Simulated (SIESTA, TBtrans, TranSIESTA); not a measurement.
# Pd(111) with the stacking steps -: electron transport, first of a series, part 2 of 4

Aim: the trend of the conductance over a series that starts from Pd(111) with the stacking steps -. The current runs along the third cell vector; the first and last atoms are layers of the leads.

SIESTA 5.4.2, TranSIESTA 5.4.2 and TBtrans 5.4.2; PBE, numerical atomic orbitals (DZP), PseudoDojo norm-conserving files converted to PSML; Green functions with half-infinite leads (the session's first sound run).

So far. Step 2 (The electrode): SIESTA lists orbital radii in bohr. The longest on the lead's atoms, 7.50 bohr, is 3.97 Å, so two such orbitals overlap up to 7.94 Å; the nearest atoms of layers two apart are 9.24 Å apart. The projectors of the pseudopotentials let the Hamiltonian reach a little farther than the overlap. Step 3 (Self-consistent junction, 0 V, 14 atoms, case reversed …): The open region is not held to a fixed charge; it ends 3.1e-4 electron over neutrality, which is small.

In doubt: a PseudoDojo file used here is known to give poor structures and forces, which bears on pressures, cells, forces and phonons.

**4. T(E) at 0 V, 14 atoms, case reversed stacking steps 1**

This step: PBE, numerical atomic orbitals (DZP), PseudoDojo norm-conserving files converted to PSML; open system by non-equilibrium Green functions (TBtrans 5.4.2).

With the Hamiltonian fixed, the transmission follows on an energy grid along the real axis; no further self-consistency is needed.

TBT.fdf

```
TS.Voltage 0 eV
%block TBT.k
  18 0 0 0.0
  0 18 0 0.0
  0 0 1 0.0
%endblock TBT.k
%block TBT.Contour.line
  from -1.02 eV to 1.02 eV
  delta 0.04 eV
  method mid-rule
%endblock TBT.Contour.line
TBT.T.Bulk true
TBT.DOS.Gf true
TBT.T.Eig 0
TBT.Elecs.Eta 0.0001 eV
%include DEV.fdf
```

Command:

```sh
$ OMP_NUM_THREADS=1 mpirun -n 4 tbtrans TBT.fdf > s0.tbt0.out
```

What it wrote:

```text
[set-up: chosen lines alone; mixer, timer, moment and ruler lines and repeats of a warning are left out throughout]
                           *  WELCOME TO TBtrans  *
reinit: Reading from file TBT.fdf
reinit: System Label: DEV
tbt: Number of transport k-points = 164
tbt: Electronic temperature (reference)             =  300.0000 K
tbt: No applied bias
tbt:           >> Electrodes <<
tbt: >> Left
tbt:   Chemical shift                               =    0.000000 eV
tbt:   Electronic temperature                       =  300.000000 K
tbt:   Electrode self-energy imaginary Eta          =  0.1000E-03 eV
tbt: >> Right
tbt:   Chemical shift                               =    0.000000 eV
tbt:   Electronic temperature                       =  300.000000 K
tbt:   Electrode self-energy imaginary Eta          =  0.1000E-03 eV
ts:              >> TBtrans contour <<
 Left principal cell is perfect!
 Right principal cell is perfect!
Region (8): [A]-device
  [ 4 -- 11 ]
  [ 1 -- 3 ]
  [ 4 -- 6 ]
  [ 12 -- 14 ]
  [ 9 -- 11 ]
Region (4): [TRI] device region
tbt: [memory] sum of electrode and sparse: 5.483 MB
tbt: Estimated file size of DEV.TBT.nc: 8.592 MB
[...]
Currents (ensure entire Fermi function window):
Left -> Right, V [V] / I [A]:  0.00000     V /  0.00000     A
Left -> Right, V [V] / P [W]:  0.00000     V /  0.00000     W
```

Wall time 53 s (4 MPI ranks of Arm Neoverse V1, shared host); peak memory 0.18 GiB.

This step gave:

```
transmission at the Fermi level : 0.8409
open channels of the lead       : 1.390
conductance                     : 0.8495 G₀
conductance per area            : 9.79e14 S/m²
thermopower                     : 21.82 μV/K
```

One spin. Transmission against energy, zero at the Fermi level:

energy (eV), transmission and a bar from the least value:
```
   -1.000       1.43 ##########################
   -0.960       1.44 ##########################
   -0.880       1.42 #########################
   -0.840       1.38 ########################
   -0.800       1.49 ###########################
   -0.720       1.57 #############################
   -0.680       1.50 ###########################
   -0.640       1.42 #########################
   -0.560       1.43 ##########################
   -0.520       1.42 #########################
   -0.440       1.54 ############################
   -0.400       1.50 ###########################
   -0.360       1.53 ############################
   -0.280       1.60 ##############################
   -0.240       1.60 ##############################
   -0.200       1.57 #############################
   -0.120       1.29 ######################
   -0.080       1.08 #################
   -0.040       0.92 #############
    0.000       0.84 ###########
    0.040       0.75 ########
    0.080       0.70 #######
    0.120       0.57 ####
    0.200       0.45 #
    0.240       0.42 
    0.280       0.42 
    0.360       0.43 
    0.400       0.44 #
    0.440       0.49 ##
    0.520       0.49 ##
    0.560       0.50 ##
    0.640       0.51 ##
    0.680       0.51 ##
    0.720       0.51 ##
    0.800       0.52 ###
    0.840       0.52 ###
    0.880       0.53 ###
    0.960       0.53 ###
    1.000       0.53 ###
```

At the mean Fermi level; k in fractions of b1, b2. Transmission by k, the first 40 of 164 rows:

```csv
k1,k2,weight,t
-0.4444,-2.77e-17,0.006173,1.395
-0.3889,-2.48e-17,0.006173,1.341
-0.3333,-1.70e-17,0.006173,1.871
-0.2778,-1.67e-17,0.006173,1.833
-0.2222,-1.38e-17,0.006173,1.648
-0.1667,-8.52e-18,0.006173,1.236
-0.1111,-6.92e-18,0.006173,0.9963
-0.05556,-3.46e-18,0.006173,0.988
0,0,0.003086,0.9999
0.5,3.05e-17,0.003086,0.9844
-0.4444,0.05556,0.006173,0.7108
-0.3889,0.05556,0.006173,0.6604
-0.3333,0.05556,0.006173,0.3021
-0.2778,0.05556,0.006173,1.277
-0.2222,0.05556,0.006173,0.76
-0.1667,0.05556,0.006173,0.9409
-0.1111,0.05556,0.006173,0.9705
-0.05556,0.05556,0.006173,0.9795
0,0.05556,0.006173,0.988
0.05556,0.05556,0.006173,0.988
0.1111,0.05556,0.006173,0.9796
0.1667,0.05556,0.006173,0.9705
0.2222,0.05556,0.006173,0.9409
0.2778,0.05556,0.006173,0.7595
0.3333,0.05556,0.006173,1.278
0.3889,0.05556,0.006173,0.3022
0.4444,0.05556,0.006173,0.6551
0.5,0.05556,0.006173,0.7127
-0.4444,0.1111,0.006173,0.07993
-0.3889,0.1111,0.006173,0.6226
-0.3333,0.1111,0.006173,0.507
-0.2778,0.1111,0.006173,0.05912
-0.2222,0.1111,0.006173,0.5882
-0.1667,0.1111,0.006173,0.8447
-0.1111,0.1111,0.006173,0.9201
-0.05556,0.1111,0.006173,0.9705
0,0.1111,0.006173,0.9963
0.05556,0.1111,0.006173,0.9796
0.1111,0.1111,0.006173,0.9963
0.1667,0.1111,0.006173,0.9706
```

Mulliken DOS an atom, one spin over height of the atomic layer and energy from the Fermi level.

Ten even steps from '0' (0.08 states/eV) to '9' (1.66 states/eV), each cell a mean:
```
00000000
00000000
00000000
00000000
00000000
00000000
00000000
00000000
11001112
44334443
77997756
88888888
99999999
88778888
66666656
55665555
44554444
54554455
55555555
44444444
44444444
54334445
```
Columns: height of the atomic layer (Å) from 7.96 to 23.9; rows upwards: energy from the Fermi level (eV) from -1 to 1.

One spin. The open channels of the lead by energy, zero at the Fermi level:

```csv
energy (eV),open channels of the lead
-1.000,1.87
-0.920,1.76
-0.880,1.72
-0.800,1.79
-0.720,1.91
-0.640,1.89
-0.600,1.87
-0.520,1.74
-0.440,1.89
-0.360,1.93
-0.320,1.91
-0.240,2.02
-0.160,2.03
-0.120,1.94
-0.040,1.58
0.000,1.39
0.040,1.15
0.120,0.910
0.160,0.872
0.240,0.614
0.320,0.484
0.360,0.484
0.440,0.521
0.520,0.521
0.600,0.521
0.640,0.521
0.720,0.521
0.800,0.577
0.880,0.577
0.920,0.577
1.000,0.577
```

One spin; device region. Density of states, device against energy, zero at the Fermi level; read off at these points:

```csv
energy (eV),"density of states, device (states/eV)"
-1.000,6.37
-0.960,6.05
-0.920,7.15
-0.880,5.84
-0.840,6.73
-0.800,6.17
-0.720,6.99
-0.680,7.98
-0.640,8.56
-0.560,6.13
-0.520,5.89
-0.440,7.42
-0.400,8.29
-0.360,8.73
-0.280,9.34
-0.240,10.1
-0.200,12.1
-0.120,14.5
-0.080,12.1
-0.040,10.7
0.000,11.7
0.040,10.7
0.080,8.59
0.120,6.09
0.200,3.05
0.240,2.25
0.280,0.908
0.360,0.988
0.400,1.01
0.440,1.73
0.520,1.44
0.560,1.01
0.640,0.732
0.680,0.686
0.720,0.656
0.800,0.705
0.840,0.726
0.880,0.732
0.960,0.699
1.000,0.677
```

The conductance is 0.849 G0. By hand: With G0 = 2e²/h = 77.48 µS, G = 0.849 × 77.48 µS = 65.8 µS, a resistance of 15.2 kΩ a cell. Mott's formula S = −(π²k²T/3e) d ln T/dE has the factor 7.33 µV/K × eV at 300 K; T(−0.05 eV) = 0.9631 and T(+0.05 eV) = 0.7349 give a slope of -2.70 per eV and S ≈ 19.8 µV/K, against 21.8 from the full integral. Per area that is a resistance of 0.00102 Ω µm², or 0.394 fΩ m² once the contact resistance of the lead's 1.383 channels (thermal mean) is taken off.

**5. Self-consistent junction, 0 V, 16 atoms, case reversed stacking steps 2**

This step: PBE, numerical atomic orbitals (DZP), PseudoDojo norm-conserving files converted to PSML; open system by non-equilibrium Green functions (TranSIESTA 5.4.2).

System of this step: Pd(111) with the stacking steps - -. The cell holds 16 atoms: 16 Pd. Cell: a = 2.786 Å, b = 2.786 Å, c = 36.396 Å, α = 90.0°, β = 90.0°, γ = 60.0°. Regions: left electrode layer, 3 atoms (3 Pd); scattering region, 10 atoms (10 Pd); right electrode layer, 3 atoms (3 Pd). The structure's axis is c.

Changed here: reversed stacking steps 2.

DEV.fdf

```
SystemLabel DEV
NumberOfAtoms 16
NumberOfSpecies 1
%block ChemicalSpeciesLabel
  1 46 Pd
%endblock ChemicalSpeciesLabel
LatticeConstant 1.0 Ang
%block LatticeVectors
  2.786001 0.000000 0.000000
  1.393000 2.412747 0.000000
  0.000000 0.000000 36.396161
%endblock LatticeVectors
AtomicCoordinatesFormat Ang
%block AtomicCoordinatesAndAtomicSpecies
  0.000000 0.000000 1.137380 1
  1.393000 0.804249 3.412140 1
  2.786001 1.608498 5.686900 1
  0.000000 0.000000 7.961660 1
  1.393000 0.804249 10.236420 1
  2.786001 1.608498 12.511180 1
  1.393000 0.804249 14.785940 1
  0.000000 0.000000 17.060700 1
  1.393000 0.804249 19.335461 1
  2.786001 1.608498 21.610221 1
  0.000000 0.000000 23.884981 1
  1.393000 0.804249 26.159741 1
  2.786001 1.608498 28.434501 1
  0.000000 0.000000 30.709261 1
  1.393000 0.804249 32.984021 1
  2.786001 1.608498 35.258781 1
%endblock AtomicCoordinatesAndAtomicSpecies
XC.Functional GGA
XC.Authors PBE
PAO.BasisSize DZP
PAO.EnergyShift 0.01 Ry
PAO.SplitNorm 0.15
Mesh.Cutoff 300 Ry
ElectronicTemperature 300 K
Spin non-polarized
MaxSCFIterations 200
SCF.MustConverge true
SCF.DM.Tolerance 0.002
SCF.H.Tolerance 0.03 eV
TS.SCF.DM.Tolerance 0.0001
TS.SCF.H.Tolerance 2.205e-04 Ry
SCF.Mixer.Method Pulay
SCF.Mixer.Weight 0.05
SCF.Mixer.History 10
WriteMullikenPop 1
%block kgrid.MonkhorstPack
  10 0 0 0.0
  0 10 0 0.0
  0 0 2 0.0
%endblock kgrid.MonkhorstPack
%block TS.Elecs
  Left
  Right
%endblock TS.Elecs
%block TS.Elec.Left
  HS ELEC.TSHS
  DM-init bulk
  chemical-potential Left
  semi-inf-direction -A3
  electrode-position 1
  bulk true
  Eta 0.0001 eV
  Out-of-core true
  tbt.Out-of-core false
%endblock TS.Elec.Left
%block TS.Elec.Right
  HS ELEC.TSHS
  DM-init bulk
  chemical-potential Right
  semi-inf-direction +A3
  electrode-position end -1
  bulk true
  Eta 0.0001 eV
  Out-of-core true
  tbt.Out-of-core false
%endblock TS.Elec.Right
%block TS.ChemPots
  Left
  Right
%endblock TS.ChemPots
%block TS.ChemPot.Left
  mu V/2
  contour.eq
    begin
      C-Left
      T-Left
    end
%endblock TS.ChemPot.Left
%block TS.Contour.C-Left
  part circle
  from -110.0 eV + V/2 to -10 kT + V/2
  points 40
  method g-legendre
%endblock TS.Contour.C-Left
%block TS.Contour.T-Left
  part tail
  from prev to inf
  points 10
  method g-fermi
%endblock TS.Contour.T-Left
%block TS.ChemPot.Right
  mu -V/2
  contour.eq
    begin
      C-Right
      T-Right
    end
%endblock TS.ChemPot.Right
%block TS.Contour.C-Right
  part circle
  from -110.0 eV - V/2 to -10 kT - V/2
  points 40
  method g-legendre
%endblock TS.Contour.C-Right
%block TS.Contour.T-Right
  part tail
  from prev to inf
  points 10
  method g-fermi
%endblock TS.Contour.T-Right
TS.Elecs.Neglect.Principal true
TS.Contours.Eq.Pole 2.5 eV
%block TS.Contours.nEq
  neq
%endblock TS.Contours.nEq
%block TS.Contour.nEq.neq
  part line
  from -|V|/2 - 5 kT to |V|/2 + 5 kT
  delta 0.02 eV
  method mid-rule
%endblock TS.Contour.nEq.neq
Diag.ParallelOverK true
SaveElectrostaticPotential true
DM.UseSaveDM true
SolutionMethod transiesta
TS.Voltage 0 eV
TS.SCF.dQ.Converge false
TS.Contours.nEq.Eta 0.005 eV
```

Command:

```sh
$ OMP_NUM_THREADS=1 mpirun -n 4 siesta DEV.fdf > s1.scf0.out
```

What it wrote:

```text
[...]
initatomlists: Number of atoms, orbitals, and projectors:     16   304   288
siesta: k-grid: Number of k-points = 116
ts: Voltage                                         =    0.0000 Volts
Attempting to read DM, EDM from TSDE file... Failed...
Attempting to read DM from file... Failed...
InitMesh: MESH = 30 x 30 x 384 = 345600
[...]
iscf     Eharris(eV)        E_KS(eV)     FreeEng(eV)     dDmax    Ef(eV) dHmax(eV)
[...]
ts-scf:   40   -66581.486689   -66581.487820   -66581.487820  0.000225 -5.826420  0.005130
[...]
ts-scf:   42   -66581.472663   -66581.475849   -66581.475849  0.000521 -5.826420  0.001542
ts-q:   179.576    53.576     0.424    53.576     0.425  0.800E-03
ts-scf:   43   -66581.478850   -66581.477347   -66581.477347  0.000021 -5.826420  0.001142
[...]
SCF Convergence by DM+H criterion
max |DM_out - DM_in|         :     0.0000208275
max |H_out - H_in|      (eV) :     0.0011423561
     Q(TS) - Q(dev)          :     0.0008003963
SCF cycle converged after 43 iterations
Total charge                  [Q]  :    288.00080
Excess charge                [dQ]  :  8.00396E-04
siesta:         Total =  -58973.740809
siesta:         Fermi =      -5.826420
Job completed
```

Elapsed: 6.1 min, on 4 MPI ranks; peak memory 1 GiB.

The open region is not held to a fixed charge; it ends 8.0e-4 electron over neutrality, which is small.

**6. Transmission at zero bias, 16 atoms, case reversed stacking steps 2**

This step: PBE, numerical atomic orbitals (DZP), PseudoDojo norm-conserving files converted to PSML; open system by non-equilibrium Green functions (TBtrans 5.4.2).

TBT.fdf is that of step 4.

Command:

```sh
$ OMP_NUM_THREADS=1 mpirun -n 4 tbtrans TBT.fdf > s1.tbt0.out
```

What it wrote:

```text
[set-up: chosen lines alone; mixer, timer, moment and ruler lines and repeats of a warning are left out throughout]
                           *  WELCOME TO TBtrans  *
reinit: Reading from file TBT.fdf
reinit: System Label: DEV
tbt: Number of transport k-points = 164
tbt: Electronic temperature (reference)             =  300.0000 K
tbt: No applied bias
tbt:           >> Electrodes <<
tbt: >> Left
tbt:   Chemical shift                               =    0.000000 eV
tbt:   Electronic temperature                       =  300.000000 K
[...]
tbt:   Electronic temperature                       =  300.000000 K
tbt:   Electrode self-energy imaginary Eta          =  0.1000E-03 eV
ts:              >> TBtrans contour <<
 Left principal cell is perfect!
 Right principal cell is perfect!
Region (10): [A]-device
  [ 4 -- 13 ]
  [ 1 -- 3 ]
  [ 4 -- 6 ]
  [ 14 -- 16 ]
  [ 11 -- 13 ]
Region (5): [TRI] device region
tbt: [memory] sum of electrode and sparse: 6.102 MB
tbt: Estimated file size of DEV.TBT.nc: 9.805 MB
[...]
Currents (ensure entire Fermi function window):
Left -> Right, V [V] / I [A]:  0.00000     V /  0.00000     A
Left -> Right, V [V] / P [W]:  0.00000     V /  0.00000     W
```

Wall time 55 s (4 MPI ranks); peak memory 0.18 GiB.

One spin. Transmission against energy, zero at the Fermi level:

energy (eV), transmission and a bar from the least value:
```
   -1.000       1.45 ########################
   -0.920       1.40 ######################
   -0.880       1.40 ######################
   -0.800       1.43 #######################
   -0.720       1.55 ##########################
   -0.640       1.53 #########################
   -0.600       1.55 ##########################
   -0.520       1.54 ##########################
   -0.440       1.61 ###########################
   -0.360       1.64 ############################
   -0.320       1.63 ############################
   -0.280       1.73 ##############################
   -0.240       1.68 #############################
   -0.160       1.52 #########################
   -0.120       1.34 #####################
   -0.040       1.00 #############
    0.000       0.92 ###########
    0.040       0.84 ##########
    0.120       0.67 ######
    0.160       0.59 ####
    0.240       0.44 #
    0.320       0.42 
    0.360       0.43 
    0.440       0.48 #
    0.520       0.51 ##
    0.600       0.51 ##
    0.640       0.51 ##
    0.720       0.52 ##
    0.800       0.52 ##
    0.880       0.53 ###
    0.920       0.53 ###
    1.000       0.53 ###
```

The conductance is 0.928 G0, 9.3 % over that of the case reversed stacking steps 1. Per area that is a resistance of 9.3e-4 Ω µm², or 0.307 fΩ m² once the contact resistance of the lead's 1.383 channels (thermal mean) is taken off.

**7. Self-consistent junction, 0 V, 15 atoms, case reversed stacking steps 3**

This step: PBE, numerical atomic orbitals (DZP), PseudoDojo norm-conserving files converted to PSML; open system by non-equilibrium Green functions (TranSIESTA 5.4.2).

System of this step: Pd(111) with the stacking steps - - -. The cell holds 15 atoms: 15 Pd. Its edges and angles: a = 2.786 Å, b = 2.786 Å, c = 34.121 Å, α = 90.0°, β = 90.0°, γ = 60.0°. Regions: left electrode layer, 3 atoms (3 Pd); scattering region, 9 atoms (9 Pd); right electrode layer, 3 atoms (3 Pd). The structure's axis is c.

Changed here: reversed stacking steps 3.

Edit DEV.fdf of step 5 so:

```diff
@@ -1,3 +1,3 @@
 SystemLabel DEV
-NumberOfAtoms 16
+NumberOfAtoms 15
 NumberOfSpecies 1
@@ -10,3 +10,3 @@
   1.393000 2.412747 0.000000
-  0.000000 0.000000 36.396161
+  0.000000 0.000000 34.121401
 %endblock LatticeVectors
@@ -22,10 +22,9 @@
   0.000000 0.000000 17.060700 1
-  1.393000 0.804249 19.335461 1
-  2.786001 1.608498 21.610221 1
-  0.000000 0.000000 23.884981 1
-  1.393000 0.804249 26.159741 1
-  2.786001 1.608498 28.434501 1
-  0.000000 0.000000 30.709261 1
-  1.393000 0.804249 32.984021 1
-  2.786001 1.608498 35.258781 1
+  2.786001 1.608498 19.335461 1
+  0.000000 0.000000 21.610221 1
+  1.393000 0.804249 23.884981 1
+  2.786001 1.608498 26.159741 1
+  0.000000 0.000000 28.434501 1
+  1.393000 0.804249 30.709261 1
+  2.786001 1.608498 32.984021 1
 %endblock AtomicCoordinatesAndAtomicSpecies
```

Command:

```sh
$ OMP_NUM_THREADS=1 mpirun -n 4 siesta DEV.fdf > s2.scf0.out
```

What it wrote:

```text
[...]
initatomlists: Number of atoms, orbitals, and projectors:     15   285   270
siesta: k-grid: Number of k-points = 116
ts: Voltage                                         =    0.0000 Volts
Attempting to read DM, EDM from TSDE file... Failed...
Attempting to read DM from file... Failed...
InitMesh: MESH = 30 x 30 x 360 = 324000
[...]
iscf     Eharris(eV)        E_KS(eV)     FreeEng(eV)     dDmax    Ef(eV) dHmax(eV)
[...]
ts-scf:   17   -62895.611174   -62895.620040   -62895.620040  0.000112 -5.827127  0.004189
[...]
ts-scf:   19   -62895.608008   -62895.605885   -62895.605885  0.000051 -5.827127  0.003855
ts-q:   161.575    53.576     0.424    53.576     0.425  0.561E-03
ts-scf:   20   -62895.610807   -62895.608330   -62895.608330  0.000041 -5.827127  0.002584
[...]
SCF Convergence by DM+H criterion
max |DM_out - DM_in|         :     0.0000414137
max |H_out - H_in|      (eV) :     0.0025838450
     Q(TS) - Q(dev)          :     0.0005605030
SCF cycle converged after 20 iterations
Total charge                  [Q]  :    270.00056
Excess charge                [dQ]  :  5.60503E-04
siesta:         Total =  -55287.871791
siesta:         Fermi =      -5.827127
Job completed
```

Run time: 3.6 min. Hardware: 4 MPI ranks; peak memory 0.97 GiB.

The open region is not held to a fixed charge; it ends 5.6e-4 electron over neutrality, which is small.

(Part 2 of 4 ends here.)

[Logs are printed without paths, hosts, clocks, repeated set-up lines and the standing remarks that a program may print on its own settings, such as how far it seeks lower states.]

[Hosts, paths, dates, database ids (printed as entryN), source tags and the programs' standing remarks are cut or masked in the printed files.]

[The hand estimate by Mott's formula is printed only where it lies within 25 % of the full integral.]
